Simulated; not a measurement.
# Pt(100) / 2 × (2 Ir(100), 2 Pt(100)) / Pt(100): do interface resistances add?, part 2 of 2

Do coherent reflections add up in Pt(100) / 2 × (2 Ir(100), 2 Pt(100)) / Pt(100)?

unnamed code; plane-wave DFT, PBE, PAW files; ballistic transport by layer matching (Landauer), zero bias; PAW set soft_1 (the session's first sound run).

So far. Step 4 (With 4 films, bilayers 4): The conductance of the junction is 7.7e14 S/m², 5.0 % under the 8.2e14 S/m² of the last finished run, within the error estimates, leads' steps apart, of 8.2 and 9.1 %. The estimate from the leads' steps, 1.2e5 %, is larger still.

**5. With 5 films, bilayers 5**

The stack now holds 5 films; the k-mesh follows the cell, and the energies span -0.27 to 0.27 eV.

System of this step: Pt(100) / 5 × (2 Ir(100), 2 Pt(100)) / Pt(100). The cell holds 26 atoms: 16 Pt and 10 Ir. Its edges and angles: a = 2.773 Å, b = 2.773 Å, c = 49.773 Å, α = 90.0°, β = 90.0°, γ = 90.0°. It derives from Pt and Ir. Regions: lead, 8 atoms (8 Pt); films, 18 atoms (10 Ir and 8 Pt). The structure is stacked along c, and the current runs across the ab planes.

input.yaml reads:

```yaml
crystal:
  lattice:
    - [2.7731313745, 0.0, 0.0]
    - [0.0, 2.7731313745, 0.0]
    - [0.0, 0.0, 49.7731874216]
  atoms:
    - { symbol: Pt, position: [0.0, 0.0, 0.0196983567] }
    - { symbol: Pt, position: [0.5, 0.5, 0.0590950701] }
    - { symbol: Pt, position: [0.0, 0.0, 0.0984917835] }
    - { symbol: Pt, position: [0.5, 0.5, 0.1378884969] }
    - { symbol: Ir, position: [0.0, 0.0, 0.1760694829] }
    - { symbol: Ir, position: [0.5, 0.5, 0.2130347414] }
    - { symbol: Pt, position: [0.0, 0.0, 0.2512157274] }
    - { symbol: Pt, position: [0.5, 0.5, 0.2906124408] }
[... 14 atom lines left out ...]
    - { symbol: Pt, position: [0.0, 0.0, 0.8621115031] }
    - { symbol: Pt, position: [0.5, 0.5, 0.9015082165] }
    - { symbol: Pt, position: [0.0, 0.0, 0.9409049299] }
    - { symbol: Pt, position: [0.5, 0.5, 0.9803016433] }
kpoints:
  mp_grid: { grid: [13, 13, 1] }
hamiltonian:
  xc: pbe
  pseudopotentials: { kind: paw, paw: { folder: soft_1 } }
scf:
  occupations: { method: fermi_dirac, width: 0.1 }
output:
  transmission:
    leads: [[0, 1]]
    kmesh: [26, 26]
    e_range: [-0.27, 0.27]
    de: 0.036
  write_potential: true
  write_density: true
  volumetric_format: npy
```

Launch:

```sh
$ dft run input.yaml --threads 4 --pin off --max-ram 8192MiB --backend cpu --events-out ev --progress --plain --runs-dir out
```

Wall time 2.7 min (4 threads of Intel Xeon 6975P-C (Granite Rapids), shared host); peak memory 3.3 GiB; 9.2 min of CPU time.

Numbers from this step:

```yaml
free_energy: -319763.2099 eV
energy_at_zero_smearing: -319762.6500 eV
fermi_energy: 24.36 eV
step_of_the_lead_s_potential: 21.2 meV
estimated_errors_of_the_lead_s_conductance: 0, 5.1, 2.6 % (band edges, k-mesh, distance from neutral)
lead_conductance_per_cell: 2.144 G₀
conductance_of_the_junction: 7.42e14 S/m²
junction_conductance_per_cell: 0.7367 G₀
estimated_errors_of_the_junction_s_conductance: 0.4, 1.8, 8.5, 63.2, 1.1 % (energy step, band edges, k-mesh, leads' steps, distance from neutral)
area_resistance_that_the_stack_adds_contact_term_taken_off_spin_by_spin: 0.8843 fΩ m²
```

Per spin. The transmission, zone mean by energy, zero at the Fermi level:

```tsv
energy (eV)	transmission, zone mean
-0.270	0.864
-0.234	0.855
-0.198	0.822
-0.162	0.769
-0.126	0.707
-0.090	0.785
-0.054	0.755
-0.018	0.761
0.018	0.716
0.054	0.708
0.090	0.642
0.126	0.638
0.162	0.609
0.198	0.582
0.234	0.640
0.270	0.592
```

The conductance of the junction is 7.4e14 S/m², 4.2 % under the 7.7e14 S/m² of the last finished run, within the error estimates, leads' steps apart, of 9.1 and 8.5 %. The estimate from the leads' steps, 63 %, is larger still.

**6. Cost and result by level**

Times are for 4 threads of Intel Xeon 6975P-C (Granite Rapids), shared host. Results by setting:

```tsv
no.	bilayers	area resistance that the stack adds (contact term taken off, spin by spin) (fΩ m²)	conductance of the junction (S/m²)	time	memory (GiB)
1	2	0.6093	9.31e14	2.1 min	1.3
2	3	0.7647	8.15e14	97 s	1.8
3	4	0.8271	7.75e14	2.2 min	2.5
4	5	0.8843	7.42e14	2.7 min	3.3
```

**7. With 3 films**

The run is repeated with changed settings as a check of sensitivity.

This step: plane-wave DFT, PBE, PAW files; ballistic transport by layer matching (Landauer), zero bias; changed: output.transmission.e_range = [-0.5, 0.5], output.transmission.de = 0.035; PAW set soft_1.

System of this step: Pt(100) / 3 × (2 Ir(100), 2 Pt(100)) / Pt(100). The cell holds 18 atoms: 12 Pt and 6 Ir. Its edges and angles: a = 2.773 Å, b = 2.773 Å, c = 34.570 Å, α = 90.0°, β = 90.0°, γ = 90.0°. It derives from Pt and Ir. Regions: lead, 8 atoms (8 Pt); films, 10 atoms (6 Ir and 4 Pt). The structure is stacked along c, and the current runs across the ab planes.

input.yaml reads:

```yaml
crystal:
  lattice:
    - [2.7731313745, 0.0, 0.0]
    - [0.0, 2.7731313745, 0.0]
    - [0.0, 0.0, 34.5700724529]
  atoms:
    - { symbol: Pt, position: [0.0, 0.0, 0.0283612365] }
    - { symbol: Pt, position: [0.5, 0.5, 0.0850837094] }
    - { symbol: Pt, position: [0.0, 0.0, 0.1418061824] }
    - { symbol: Pt, position: [0.5, 0.5, 0.1985286554] }
    - { symbol: Ir, position: [0.0, 0.0, 0.2535007522] }
    - { symbol: Ir, position: [0.5, 0.5, 0.306722473] }
    - { symbol: Pt, position: [0.0, 0.0, 0.3616945698] }
    - { symbol: Pt, position: [0.5, 0.5, 0.4184170428] }
    - { symbol: Ir, position: [0.0, 0.0, 0.4733891396] }
    - { symbol: Ir, position: [0.5, 0.5, 0.5266108604] }
    - { symbol: Pt, position: [0.0, 0.0, 0.5815829572] }
    - { symbol: Pt, position: [0.5, 0.5, 0.6383054302] }
    - { symbol: Ir, position: [0.0, 0.0, 0.693277527] }
    - { symbol: Ir, position: [0.5, 0.5, 0.7464992478] }
    - { symbol: Pt, position: [0.0, 0.0, 0.8014713446] }
    - { symbol: Pt, position: [0.5, 0.5, 0.8581938176] }
    - { symbol: Pt, position: [0.0, 0.0, 0.9149162906] }
    - { symbol: Pt, position: [0.5, 0.5, 0.9716387635] }
kpoints:
  mp_grid: { grid: [13, 13, 1] }
hamiltonian:
  xc: pbe
  pseudopotentials: { kind: paw, paw: { folder: soft_1 } }
scf:
  occupations: { method: fermi_dirac, width: 0.1 }
output:
  transmission: { leads: [[0, 1]], kmesh: [26, 26], e_range: [-0.5, 0.5], de: 0.035 }
  write_potential: true
  write_density: true
  volumetric_format: npy
```

Run time: 2.2 min. Hardware: 4 threads; peak memory 1.8 GiB.

This step gave:

```yaml
free_energy: -221917.2734 eV
energy_at_zero_smearing: -221916.8761 eV
fermi_energy: 24.23 eV
step_of_the_lead_s_potential: 22 meV
estimated_errors_of_the_lead_s_conductance: 0, 5.1, 2.5 % (band edges, k-mesh, distance from neutral)
lead_conductance_per_cell: 2.147 G₀
conductance_of_the_junction: 8.15e14 S/m²
junction_conductance_per_cell: 0.8088 G₀
estimated_errors_of_the_junction_s_conductance: 0.1, 0.3, 8.2, 321.6, 1.3 % (energy step, band edges, k-mesh, leads' steps, distance from neutral)
area_resistance_that_the_stack_adds_contact_term_taken_off_spin_by_spin: 0.7649 fΩ m²
```

Per spin. Table of transmission, zone mean by energy, zero at the Fermi level:

```tsv
energy (eV)	transmission, zone mean
-0.500	0.965
-0.465	0.934
-0.430	0.958
-0.395	0.988
-0.360	0.985
-0.325	0.978
-0.290	0.990
-0.255	0.973
-0.220	0.941
-0.185	0.891
-0.150	0.859
-0.115	0.840
-0.080	0.849
-0.045	0.847
-0.010	0.824
0.025	0.805
0.060	0.738
0.095	0.677
0.130	0.675
0.165	0.670
0.200	0.615
0.235	0.598
0.270	0.591
0.305	0.604
0.340	0.594
0.375	0.595
0.410	0.600
0.445	0.606
0.480	0.587
```

The conductance of the junction is unchanged within 0.05 %.

**8. What came out**

| Item | Value |
| --- | --- |
| area resistance, 2 films | 0.609 fΩ m² |
| area resistance, 3 films | 0.765 fΩ m² |
| area resistance, 4 films | 0.827 fΩ m² |
| area resistance, 5 films | 0.884 fΩ m² |

The stack adds 0.61 fΩ m² with 2 films and 0.88 fΩ m² with 5. From 3 to 5 films it grows by 16 %, though no single step exceeds the two runs' error estimates together. The last film adds 0.057 fΩ m², against 0.30 per film at the start: coherent reflections don't add like series resistors. Atoms sit on ideal sites and aren't relaxed. Spin-orbit coupling is left out, which matters for Ir and Pt. The program's error estimates for the conductances, leads' steps apart, run from 6.9 to 9.1 %. The program's estimate of the error from the leads' steps alone runs to 1.2e5 %, although the steps are small; only longer leads would test it. Ir(100) is stretched by 2.1 % in plane to fit Pt(100), at its own atomic volume.

[Logs are printed without paths, hosts, clocks, repeated set-up lines and the standing remarks that a program may print on its own settings, such as how far it seeks lower states.]

[Hosts, paths, dates, database ids (printed as entryN), source tags and the programs' standing remarks are cut or masked in the printed files.]
